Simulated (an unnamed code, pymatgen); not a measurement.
# Powder pattern of K2Mn

Space group I4/mmm (no. 139), a = 3.8878 Å, c = 17.4427 Å.

```csv
site,atom,x,y,z
2a,Mn,0,0,0
4e,K,0,0,0.3629
```

The structure is made up (other elements in a known structure type) and was relaxed with DFT (PBEsol) in that symmetry; it need not be stable.

Predict the lines for Cu Kα (mean) X-rays, λ = 1.54184 Å, 10° to 80° (lines of intensity 0.1 or more), with isotropic B of 0.58 Å² (Mn) and 0.51 Å² (K).

```tsv
2θ (°)	d (Å)	I	hkl
10.142	8.7214	32.4	002
20.366	4.3607	1.9	004
27.601	3.2319	100.0	103
30.756	2.9071	9.9	006
32.572	2.7491	37.6	110
34.199	2.6219	6.6	112
34.544	2.5965	26.0	105
38.720	2.3255	1.0	114
41.413	2.1803	7.2	008
43.120	2.0979	0.8	107
45.406	1.9974	11.9	116
46.730	1.9439	11.9	200
47.947	1.8973	2.3	202
51.469	1.7755	0.3	204
52.778	1.7345	2.0	109
53.652	1.7083	11.9	118
55.135	1.6658	22.4	213
56.989	1.6159	5.4	206
59.394	1.5561	8.6	215
63.344	1.4683	8.2	1 0 11
64.189	1.4510	6.3	208
65.458	1.4259	0.3	217
68.230	1.3745	3.2	220
69.191	1.3578	0.6	222
72.039	1.3110	0.1	224
73.121	1.2942	1.3	219
74.864	1.2683	0.4	1 0 13
75.103	1.2649	3.8	303
76.451	1.2459	0.9	0 0 14
76.689	1.2426	1.9	226
77.667	1.2294	4.1	310
78.582	1.2174	0.8	312
78.780	1.2148	1.6	305
```

The strongest lines are 103 at 27.60°, 110 at 32.57° and 002 at 10.14°. Calculated with pymatgen: kinematic powder X-ray diffraction, neutral independent atoms without anomalous dispersion, Lorentz-polarisation factor of an unpolarised beam without monochromator.

Intensity goes as |F|² × multiplicity × Lorentz-polarisation factor, with F = Σ f exp(−B s²) × Σ exp 2πi(hx + ky + lz) over the elements, s = sin θ/λ (f in electrons):

| hkl | s (Å⁻¹) | Mn: f·T × phase sum | K: f·T × phase sum | abs F | m | LP | I |
| --- | --- | --- | --- | --- | --- | --- | --- |
| 103 | 0.155 | 20.32 × (2.00) | 14.93 × (3.39) | 91.3 | 8 | 32.3 | 100.0 |
| 008 | 0.229 | 17.48 × (2.00) | 12.47 × (3.28) | 75.9 | 2 | 13.4 | 7.1 |
| 002 | 0.057 | 24.02 × (2.00) | 17.97 × (-0.61) | 37.2 | 2 | 253.0 | 32.4 |

For 103, |F| is 91 % of what all atoms in phase would give; for 002 it is 31 %.

Measured cost of the runs behind these results (K2Mn), all on 4 threads of Arm Neoverse V1, shared host:

| program | run | level | atoms | k-mesh | cutoff | wall time |
| --- | --- | --- | --- | --- | --- | --- |
| pymatgen | X-ray powder pattern | – | – | – | – | 1.9 s |
| unnamed code | cell relaxation | PBEsol, spin-polarised | 3 | 8×8×8 | 420 eV | 2.2 min |

[Logs are printed without paths, hosts, clocks, repeated set-up lines and the standing remarks that a program may print on its own settings, such as how far it seeks lower states.]

[A formula made up here can match a known compound.]
